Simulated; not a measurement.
# How many bands does the GW gap of SiO2 (Quartz) need?

How do accuracy and time trade against each other in G0W0 on SiO2 (Quartz)?

Main program and level: unnamed code; G0W0 on PBE, plane waves, PAW.

### 1. Set-up

The structure is trigonal, space group P3_121 (No. 152). Conventional cell: a = 4.916 Å, b = 4.916 Å, c = 5.409 Å, α = 90.00°, β = 90.00°, γ = 120.00°. Si has 4 O at 1.61 Å nearest. Nearest to O lie 2 Si at 1.61 Å. Farther neighbours and most contacts between anions are not listed.

The cell and positions come from the Crystallography Open Database and are kept as given unless a step says otherwise. The default PAW set here is soft_2. Its files were made with PBE.

### 2. 85 empty bands, screening to 48 eV

G0W0 replaces the xc potential by the self-energy, built once from these orbitals. Only a window of levels is corrected, while the sums run over the empty bands that the input names.

input.yaml reads:

```yaml
crystal:
  lattice:
    - [4.9158, 0.0, 0.0]
    - [-2.4579, 4.2572076799, 0.0]
    - [0.0, 0.0, 5.4091]
  atoms:
    - { symbol: Si, position: [0.5303, 0.0, 0.3333333333] }
    - { symbol: Si, position: [0.0, 0.5303, 0.6666666667] }
    - { symbol: Si, position: [0.4697, 0.4697, 0.0] }
    - { symbol: O, position: [0.1462, 0.4142, 0.881] }
    - { symbol: O, position: [0.5858, 0.732, 0.2143333333] }
    - { symbol: O, position: [0.268, 0.8538, 0.5476666667] }
    - { symbol: O, position: [0.4142, 0.1462, 0.119] }
    - { symbol: O, position: [0.732, 0.5858, 0.7856666667] }
    - { symbol: O, position: [0.8538, 0.268, 0.4523333333] }
kpoints:
  mp_grid: { grid: [6, 6, 4] }
hamiltonian:
  xc: pbe
scf:
  occupations: { method: fixed }
gw:
  n_empty_bands: 85
  ecut_chi: 48
  qp_bands: [v3, c3]
  qp_kpoints: band_edges
  screening: { model: contour_deformation }
```

On the command line:

```console
> dft run input.yaml --threads 3 --pin off --max-ram 92160MiB --backend cuda --events-out ev --progress --plain --runs-dir out --devices 1 --max-vram 13GiB
```

Numbers of over 12 decimals in the logs are rounded to 6 here.

What it wrote:

```text
GPUs: using 1 of 1 available (devices: 1).
Engine: dft, x86_64-unknown-linux-gnu
Pseudopotentials: kind: paw
Pseudopotential: Si, paw, valence charge 4, recommended cutoff 420 eV (normal), Si.paw
Pseudopotential: O, paw, valence charge 6, recommended cutoff 420 eV (normal), O.paw
Functional definition: PBE
  parameter kappa = 0.804
  parameter beta = 0.066725
  exchange = pbe_x(kappa = kappa, mu = beta*pi^2/3)
  correlation = pbe_c(beta = beta)
device memory: the entry about to start is reckoned to put 1.4 GiB on a device that reports 28.7 GiB free (of which the cap on the GPU budget leaves the run 13.0 GiB)
GPU FFT provider: cuFFT
GPU libraries: cuBLAS 13.8.2, cuFFT 12.4.0, cuSOLVER 12.3.4
Crystal: 9 atoms, lattice volume = 113.199 Å³
Basis set: ecut = 420 eV, 2209 PW (Γ)
Bands: 33, of which v1, the nominal top of the filled ones, is band 24 counted from 1 (23 counted from 0)
Symmetry: 6 space group operations
Space group: P3121 (ITA 152), of the structure as read, at distance tolerance 4.8e-5 Å
k-points: 24 of 144 (time reversal used)
Non-local potential: Si, projectors of the file, l = 0: 2, l = 1: 2, l = 2: 2
Non-local potential: O, projectors of the file, l = 0: 2, l = 1: 2, l = 2: 1
PAW form: soft (Blöchl's): semilocal exchange-correlation on the pseudo side does not see the compensation charge
PAW one-centre angular grid: Si, 110 points (default); XC on 64 Gauss nodes
PAW one-centre angular grid: O, 110 points (default); XC on 64 Gauss nodes
Initial density: superposition of atomic densities (neutral atoms: chi_scale 0, normalization atom), corrected by the library's trained network
Initial wavefunctions: pseudopotential atomic-orbital guess
GPU buffer pool allocated for 51840 grid points (all kernels)
GPU transforms: local potential and band sums: pruned to the plane-wave sphere, on 36×36×40
Functional: x = pbe(κ = 0.804, μ = 0.219515), c = pbe(β = 0.066725)
SCF iter   1: F=—  HF=-5322.118245 eV  |F-HF|=—  |Δ(HF+E_count)|=         —  Δρ=1.33e-3  dr2=1.06e-3  ethr=1.77e-3  ⟨swp⟩=4.9  Hψ=3649  notcnv=0  defer=151
preconditioner: auto → Resta (q_TF=auto, 2.365 Å⁻¹)  ε∞=3.0  [insulator: Δε(μ)=5.992 eV  Ē_g=17.045 eV  n_scr=22 (ndim 8)  ℏωp=24.2 eV  f_vac=0.113  ε∞_Penn≈3.0]
SCF iter   2: F=—  HF=-5322.119734 eV  |F-HF|=—  |Δ(HF+E_count)|=   1.49e-3  Δρ=5.98e-4  dr2=1.38e-4  ethr=2.21e-6  ⟨swp⟩=2.2  Hψ=1482  notcnv=0  defer=166
SCF iter   3: F=—  HF=-5322.120153 eV  |F-HF|=—  |Δ(HF+E_count)|=   4.19e-4  Δρ=2.56e-4  dr2=3.26e-5  ethr=2.88e-7  ⟨swp⟩=2.0  Hψ=1201  notcnv=0  defer=166
SCF iter   4: F=—  HF=-5322.120278 eV  |F-HF|=—  |Δ(HF+E_count)|=   1.25e-4  Δρ=3.69e-5  dr2=1.54e-6  ethr=6.79e-8  ⟨swp⟩=2.0  Hψ=1343  notcnv=0  defer=165
iter 5 did not close the SCF: its close was put off for the readings that it lacked (scf_convergence_deferred on its scf_iter line)
SCF iter   5: F=-5322.120281 eV  HF=-5322.120281 eV  |F-HF|=2.13e-7  |Δ(HF+E_count)|=   2.74e-6  Δρ=8.57e-6  dr2=8.56e-8  ethr=3.21e-9  ⟨swp⟩=2.0  Hψ=1147  notcnv=0  defer=165
SCF iter   6: F=-5322.120281 eV  HF=-5322.120281 eV  |F-HF|=5.63e-9  |Δ(HF+E_count)|=   2.33e-7  Δρ=1.96e-6  dr2=3.76e-9  ethr=1.78e-10  ⟨swp⟩=10.5  Hψ=4048  notcnv=0
SCF 1 converged in 6 iterations: F = -5322.120281 eV  dr2 = 3.76e-9
  greatest PAW one-centre occupation: 0.863 electrons in one spin orbital (limit 2), on the O atom at site 8 (counted from 0), in its partial waves of l = 0
device memory: the entry about to start is reckoned to put 1.4 GiB (of the 1.5 GiB reckoned in all, the device holds 0.2 GiB already) on a device that reports 27.8 GiB free (of which the cap on the GPU budget leaves the run 12.9 GiB)
NSCF: frozen V_eff on 24 k-points, pencils in batches of 32, up to order 132
the band table was solved once the SCF had ended and its energy, with any forces and stress, was formed, with the checks that follow a solve (3445 applications of the Hamiltonian). They found nothing against the state; the energy, forces and stress were not computed again (output.eigenvalues in the input reference)
device memory: the entry about to start is reckoned to put 4.0 GiB on a device that reports 21.1 GiB free (of which the cap on the GPU budget leaves the run 13.0 GiB)
NSCF: frozen V_eff on 24 k-points
G₀W₀ screening: q 1/24
[... further progress lines ...]
SCF converged after 6 iterations
Free energy (F): -5322.120281 eV
Harris-Foulkes:  -5322.120281 eV  (|F-HF|=5.63e-9)
Internal energy: -5322.120281 eV  (E = F + TS)
E sigma→0 (E₀):  -5322.120281 eV
Fermi energy:    2.534941 eV
--- Per-component energies (eV) ---
  E_band       = -205.712594
  E_kinetic    = 1211.149593
  E_local      = -2960.025541  (includes V_loc(G=0)·N_el)
  E_nonlocal   = 361.564207
  E_hartree    = 1062.314959
  E_xc         = -613.780584
  E_vxc        = -712.560522  (∫ρ·V_xc dr)
  E_paw        = -2494.383670  (= ΣΔE_a)
  E_vpaw       = -230.485041  (= ΣTr[D̂ρ^β])
  E_aug_tail   = 0.015659  (compensation charges beyond the density's cutoff)
  E_ewald      = -1888.974903
  E_smearing   = -0.000000  (= −TS)
  E_closure    = 0.000000  (closes the sum)
  Σ components = -5322.120281   (vs F -5322.120281, Δ=0.00e0)
--- Band table (eV; the first three rows and the last of 24) ---
  k-point 0: bands = [... 20 lower, 1.5355, 1.8491, 2.2214, 2.2214, 8.5304, 11.8538, 11.8538, 12.3090, ... 5 higher]
  k-point 1: bands = [... 20 lower, 1.4657, 2.0012, 2.3105, 2.4404, 9.1286, 11.6806, 11.7919, 11.8117, ... 5 higher]
  k-point 2: bands = [... 20 lower, 1.3346, 2.3207, 2.3207, 2.4441, 10.4816, 10.4816, 11.5997, 12.2849, ... 5 higher]
  k-point 23: bands = [... 20 lower, 1.5978, 1.7710, 1.9498, 1.9498, 11.5467, 12.3426, 12.3426, 12.6360, ... 5 higher]
--- G₀W₀: contour deformation, 5 samples at zero and on the imaginary axis and 2 off it, 144 q-points, 85 empty bands' worth ---
  eigenvalues of the whole cell's RPA ε∞ on this k-mesh (on a slab, of 1 + 4πα/V) = 2.3557, 2.3557, 2.3876; static W/v taken at q = 0 is 0.422147
  bands read: the sum over 109 bands ends inside a degenerate multiplet in 2 slots, whose members it reads at an even weight; the widest, k=21: bands 109 to 110 (counted from 1) at 1/2 each
  gw.qp_kpoints: band_edges: 23 of 24 stored k-points solved, in 1 pass; an edge of the gap read off the rows below is read off those points alone
    valence top: of the k-points left out ik 23 came nearest to being solved in a further pass, in band 24 (counted from 1, as in the quasiparticle table): it holds the edge there only if its correction is more favourable than any solved in that band by at least 0.585 eV; those differ by 0.071 eV
    conduction bottom: of the k-points left out ik 23 came nearest to being solved in a further pass, in band 25 (counted from 1, as in the quasiparticle table): it holds the edge there only if its correction is more favourable than any solved in that band by at least 3.016 eV; those differ by 0.924 eV
    ik  band        ε_KS         Σx   Σc(E_QP)       V_xc       Z   E_QP_lin       E_QP  E_QP is
     0    22      1.8491   -26.3960     4.5278   -20.3047  0.8179     0.2646     0.2856  root
     0    23      2.2214   -26.2882     4.4600   -20.3223  0.8198     0.6967     0.7155  root
     0    24      2.2214   -26.2882     4.4600   -20.3223  0.8198     0.6967     0.7155  root
     0    25      8.5304    -7.8343    -3.2860   -12.4180  0.8737     9.8366     9.8281  root
     0    26     11.8538    -6.5913    -3.5252   -11.9226  0.8645    13.6801    13.6600  root
     0    27     11.8538    -6.5913    -3.5252   -11.9226  0.8645    13.6801    13.6600  root
     1    22      2.0012   -26.5017     4.5197   -20.4451  0.8185     0.4443     0.4643  root
     1    23      2.3105   -26.5718     4.5024   -20.5779  0.8195     0.8005     0.8190  root
     1    24      2.4404   -26.7474     4.4863   -20.8049  0.8205     0.9670     0.9842  root
     1    25      9.1286    -8.2682    -3.2573   -12.9364  0.8704    10.5500    10.5395  root
     1    26     11.6806    -6.7827    -3.5811   -12.1758  0.8653    13.5127    13.4926  root
     1    27     11.7919    -8.0166    -3.4944   -13.3928  0.8602    13.6965    13.6737  root
     2    22      2.3207   -26.7703     4.5097   -20.7826  0.8197     0.8248     0.8427  root
     2    23      2.3207   -26.7703     4.5097   -20.7826  0.8197     0.8248     0.8427  root
     2    24      2.4441   -26.7560     4.4982   -20.7935  0.8200     0.9623     0.9798  root
     2    25     10.4816    -8.7011    -3.3063   -13.6504  0.8641    12.1404    12.1246  root
     2    26     10.4816    -8.7011    -3.3063   -13.6504  0.8641    12.1404    12.1246  root
     2    27     11.5997    -4.5470    -3.5022    -9.5231  0.8722    13.0863    13.0736  root
     3    22      1.7514   -26.2529     4.5288   -20.1456  0.8178     0.1513     0.1729  root
     3    23      2.2746   -26.4914     4.4871   -20.5131  0.8197     0.7649     0.7834  root
     3    24      2.3107   -26.4777     4.4747   -20.5167  0.8200     0.8062     0.8245  root
     3    25      8.9546    -8.1489    -3.2648   -12.7936  0.8713    10.3445    10.3345  root
     3    26     11.8319    -6.8566    -3.5726   -12.2814  0.8641    13.7054    13.6841  root
     3    27     11.8922    -6.7713    -3.5937   -12.2211  0.8639    13.7699    13.7483  root
[...]
21    26     11.4681    -8.5371    -3.4853   -13.8607  0.8603    13.3278    13.3063  root
    21    27     11.9529    -8.6271    -3.4140   -13.9157  0.8585    13.8505    13.8276  root
    22    22      1.9843   -26.4401     4.5156   -20.4018  0.8186     0.4420     0.4616  root
    22    23      2.0250   -26.5594     4.5277   -20.5231  0.8184     0.4972     0.5164  root
    22    24      2.3363   -26.5828     4.4844   -20.6214  0.8200     0.8414     0.8593  root
    22    25     11.4691    -9.8780    -3.7359   -15.7658  0.8562    13.6517    13.6210  root
    22    26     11.7830    -7.2892    -3.4048   -12.3412  0.8637    13.4473    13.4302  root
    22    27     12.1394    -8.4920    -3.4623   -13.8461  0.8583    14.0547    14.0311  root
```

Wall time 36 s (1 × NVIDIA H100 80GB HBM3 (shared by 6 runs) with 3 threads of AMD EPYC 7R13 (Zen 3), shared host); peak memory 1.2 GiB; 59 s of CPU time.

Numbers from this step:

| Item | Value |
| --- | --- |
| bands summed | 109 |
| RPA ε∞ on this mesh (eigenvalues) | 2.356, 2.356, 2.388 |
| plane waves in the screening matrix | 85 |
| q-points in the mesh | 144 |
| G0W0 gap on the mesh | 8.728 eV |
| k of the valence top | 0.3333, 0.3333, 0 |
| k of the conduction bottom | 0, 0, 0 |
| starting gap on the mesh | 5.995 eV |
| Z at the valence top | 0.8208 |
| Z at the conduction bottom | 0.8737 |
| least direct G0W0 gap on the computed points | 9.113 eV |

The gap on the mesh goes from 6.00 eV to 8.73 eV, a correction of +2.73 eV. Between the two edge states, bare exchange in place of the xc potential would open the gap by 10.50 eV, and correlation takes back 7.77 eV.

### 3. 241 empty bands, screening to 96 eV

Another rung: the empty bands reach about as high as the screening cutoff, so the two stay in balance.

input.yaml: that of step 2 with these lines changed.

```diff
@@ -22,4 +22,4 @@
 gw:
-  n_empty_bands: 85
-  ecut_chi: 48
+  n_empty_bands: 241
+  ecut_chi: 96
   qp_bands: [v3, c3]
```

What it wrote:

```text
GPUs: using 1 of 1 available (devices: 1).
[...]
GPU FFT provider: cuFFT
GPU libraries: cuBLAS 13.8.2, cuFFT 12.4.0, cuSOLVER 12.3.4
Crystal: 9 atoms, lattice volume = 113.199 Å³
Basis set: ecut = 420 eV, 2209 PW (Γ)
Bands: 33, of which v1, the nominal top of the filled ones, is band 24 counted from 1 (23 counted from 0)
Symmetry: 6 space group operations
[...]
k-points: 24 of 144 (time reversal used)
[...]
GPU buffer pool allocated for 51840 grid points (all kernels)
[...]
SCF iter   1: F=—  HF=-5322.118245 eV  |F-HF|=—  |Δ(HF+E_count)|=         —  Δρ=1.33e-3  dr2=1.06e-3  ethr=1.77e-3  ⟨swp⟩=4.9  Hψ=3649  notcnv=0  defer=151
[...]
SCF iter   6: F=-5322.120281 eV  HF=-5322.120281 eV  |F-HF|=5.63e-9  |Δ(HF+E_count)|=   2.33e-7  Δρ=1.96e-6  dr2=3.76e-9  ethr=1.78e-10  ⟨swp⟩=10.5  Hψ=4048  notcnv=0
SCF 1 converged in 6 iterations: F = -5322.120281 eV  dr2 = 3.76e-9
[...]
NSCF: frozen V_eff on 24 k-points, pencils in batches of 32, up to order 132
[...]
NSCF: frozen V_eff on 24 k-points
G₀W₀ screening: q 1/24
[... further progress lines ...]
SCF converged after 6 iterations
Free energy (F): -5322.120281 eV
[...]
Internal energy: -5322.120281 eV  (E = F + TS)
E sigma→0 (E₀):  -5322.120281 eV
Fermi energy:    2.534941 eV
[...]
--- Band table (eV; the first three rows and the last of 24) ---
  k-point 0: bands = [... 20 lower, 1.5355, 1.8491, 2.2214, 2.2214, 8.5304, 11.8538, 11.8538, 12.3090, ... 5 higher]
  k-point 1: bands = [... 20 lower, 1.4657, 2.0012, 2.3105, 2.4404, 9.1286, 11.6806, 11.7919, 11.8117, ... 5 higher]
  k-point 2: bands = [... 20 lower, 1.3346, 2.3207, 2.3207, 2.4441, 10.4816, 10.4816, 11.5997, 12.2849, ... 5 higher]
  k-point 23: bands = [... 20 lower, 1.5978, 1.7710, 1.9498, 1.9498, 11.5467, 12.3426, 12.3426, 12.6360, ... 5 higher]
[...]
0    22      1.8491   -26.3960     4.3928   -20.3047  0.8087     0.1263     0.1507  root
     0    23      2.2214   -26.2882     4.3138   -20.3223  0.8104     0.5471     0.5693  root
     0    24      2.2214   -26.2882     4.3138   -20.3223  0.8104     0.5471     0.5693  root
     0    25      8.5304    -7.8343    -3.3959   -12.4180  0.8688     9.7250     9.7181  root
     0    26     11.8538    -6.5913    -3.8203   -11.9226  0.8597    13.3786    13.3649  root
     0    27     11.8538    -6.5913    -3.8203   -11.9226  0.8597    13.3786    13.3649  root
     1    22      2.0012   -26.5017     4.3828   -20.4451  0.8091     0.3042     0.3274  root
     1    23      2.3105   -26.5718     4.3561   -20.5779  0.8097     0.6509     0.6727  root
[...]
22    24      2.3363   -26.5828     4.3369   -20.6214  0.8103     0.6905     0.7118  root
    22    25     11.4691    -9.8780    -3.9870   -15.7658  0.8496    13.3928    13.3699  root
    22    26     11.7830    -7.2892    -3.6186   -12.3412  0.8585    13.2289    13.2164  root
    22    27     12.1394    -8.4920    -3.6971   -13.8461  0.8520    13.8138    13.7964  root
```

Run time: 66 s. Hardware: 1 × NVIDIA H100 80GB HBM3 (shared by 6 runs) with 3 threads; peak memory 1.6 GiB.

Numbers from this step:

- bands summed: 265
- RPA ε∞ on this mesh (eigenvalues): 2.353, 2.353, 2.385
- plane waves in the screening matrix: 237
- q-points in the mesh: 144
- G0W0 gap on the mesh: 8.766 eV
- k of the valence top: 0.3333, 0.3333, 0
- k of the conduction bottom: 0, 0, 0
- starting gap on the mesh: 5.995 eV
- Z at the valence top: 0.8107
- Z at the conduction bottom: 0.8688
- least direct G0W0 gap on the computed points: 9.149 eV

Against the run with 6×6×4 mesh, 85 empty bands, screening to 48 eV, the gap moves by +0.04 eV.

### 4. 520 empty bands, screening to 160 eV

input.yaml: that of step 3 with these lines changed.

```diff
@@ -22,4 +22,4 @@
 gw:
-  n_empty_bands: 241
-  ecut_chi: 96
+  n_empty_bands: 520
+  ecut_chi: 160.0
   qp_bands: [v3, c3]
```

What it wrote:

```text
GPUs: using 1 of 1 available (devices: 1).
[...]
GPU FFT provider: cuFFT
GPU libraries: cuBLAS 13.8.2, cuFFT 12.4.0, cuSOLVER 12.3.4
Crystal: 9 atoms, lattice volume = 113.199 Å³
Basis set: ecut = 420 eV, 2209 PW (Γ)
Bands: 33, of which v1, the nominal top of the filled ones, is band 24 counted from 1 (23 counted from 0)
Symmetry: 6 space group operations
[...]
k-points: 24 of 144 (time reversal used)
[...]
1    23      2.3105   -26.5718     4.0892   -20.5779  0.8057     0.3759     0.4058  root
[...]
22    24      2.3363   -26.5828     4.0671   -20.6214  0.8062     0.4128     0.4420  root
    22    25     11.4691    -9.8780    -4.1311   -15.7658  0.8471    13.2449    13.2258  root
    22    26     11.7830    -7.2892    -3.7370   -12.3412  0.8569    13.1083    13.0981  root
    22    27     12.1394    -8.4920    -3.8356   -13.8461  0.8502    13.6721    13.6579  root
[key lines of the parts left out:]
SCF converged after 6 iterations
Free energy (F): -5322.120281 eV
Fermi energy:    2.534941 eV
```

Wall time 5.2 min (1 × NVIDIA H100 80GB HBM3 (shared by 6 runs) with 3 threads); peak memory 2.8 GiB.

Numbers from this step:

| Item | Value |
| --- | --- |
| bands summed | 544 |
| RPA ε∞ on this mesh (eigenvalues) | 2.334, 2.334, 2.365 |
| plane waves in the screening matrix | 527 |
| G0W0 gap on the mesh | 8.992 eV |
| k of the valence top | 0.3333, 0.3333, 0 |
| k of the conduction bottom | 0, 0, 0 |
| starting gap on the mesh | 5.995 eV |
| least direct G0W0 gap on the computed points | 9.362 eV |

Against the run with 6×6×4 mesh, 241 empty bands, screening to 96 eV, the gap moves by +0.23 eV.

### 5. Changing the k mesh: 3×3×2 mesh, 241 empty bands, screening to 96 eV

Only the mesh changes. It samples the long-range screening, which converges on its own terms. Bands and cutoff differ from the step before, so it is read against an earlier run that matches them.

input.yaml: that of step 4 with these lines changed.

```diff
@@ -16,3 +16,3 @@
 kpoints:
-  mp_grid: { grid: [6, 6, 4] }
+  mp_grid: { grid: [3, 3, 2] }
 hamiltonian:
@@ -22,4 +22,4 @@
 gw:
-  n_empty_bands: 520
-  ecut_chi: 160.0
+  n_empty_bands: 241
+  ecut_chi: 96
   qp_bands: [v3, c3]
```

What it wrote:

```text
GPUs: using 1 of 1 available (devices: 1).
[...]
GPU FFT provider: cuFFT
GPU libraries: cuBLAS 13.8.2, cuFFT 12.4.0, cuSOLVER 12.3.4
Crystal: 9 atoms, lattice volume = 113.199 Å³
Basis set: ecut = 420 eV, 2209 PW (Γ)
Bands: 33, of which v1, the nominal top of the filled ones, is band 24 counted from 1 (23 counted from 0)
Symmetry: 6 space group operations
[...]
k-points: 6 of 18 (time reversal used)
[...]
1    23      2.3208   -26.7978     4.3898   -20.7826  0.8094     0.6741     0.6955  root
[...]
4    24      2.5351   -26.8669     4.3572   -20.9198  0.8102     0.9250     0.9451  root
     4    25     11.4682    -8.5156    -3.7272   -13.8606  0.8535    13.1023    13.0860  root
     4    26     11.4682    -8.5156    -3.7272   -13.8606  0.8535    13.1023    13.0860  root
     4    27     11.9531    -8.6103    -3.6597   -13.9157  0.8514    13.6159    13.5987  root
[key lines of the parts left out:]
SCF converged after 6 iterations
Free energy (F): -5322.120973 eV
Fermi energy:    2.535061 eV
```

It took 9.9 s on 1 × NVIDIA H100 80GB HBM3 (shared by 6 runs) with 3 threads; peak memory 1.2 GiB; 6.9 s of CPU time.

Numbers from this step:

```
bands summed                                 : 265
RPA ε∞ on this mesh (eigenvalues)            : 2.356, 2.356, 2.386
plane waves in the screening matrix          : 237
G0W0 gap on the mesh                         : 8.782 eV
k of the valence top                         : 0.3333, 0.3333, 0
k of the conduction bottom                   : 0, 0, 0
starting gap on the mesh                     : 5.995 eV
least direct G0W0 gap on the computed points : 9.164 eV
```

Against the run with 6×6×4 mesh, 241 empty bands, screening to 96 eV, the gap moves by +0.016 eV.

(Continued in part 2 of 2.)

[Paths, hosts, dates, memory and timing lines, banners, echoed tables and standing remarks are left out of the program output.]

[Logs are printed without paths, hosts, clocks, repeated set-up lines and the standing remarks that a program may print on its own settings, such as how far it seeks lower states.]

[Runs of the session that timed out or met a known fault of the program may be left out.]

[Cells called generated may have been cut or substituted from an entry of the Crystallography Open Database or the Materials Project.]

[Hosts, paths, dates, database ids (printed as entryN), source tags and the programs' standing remarks are cut or masked in the printed files.]
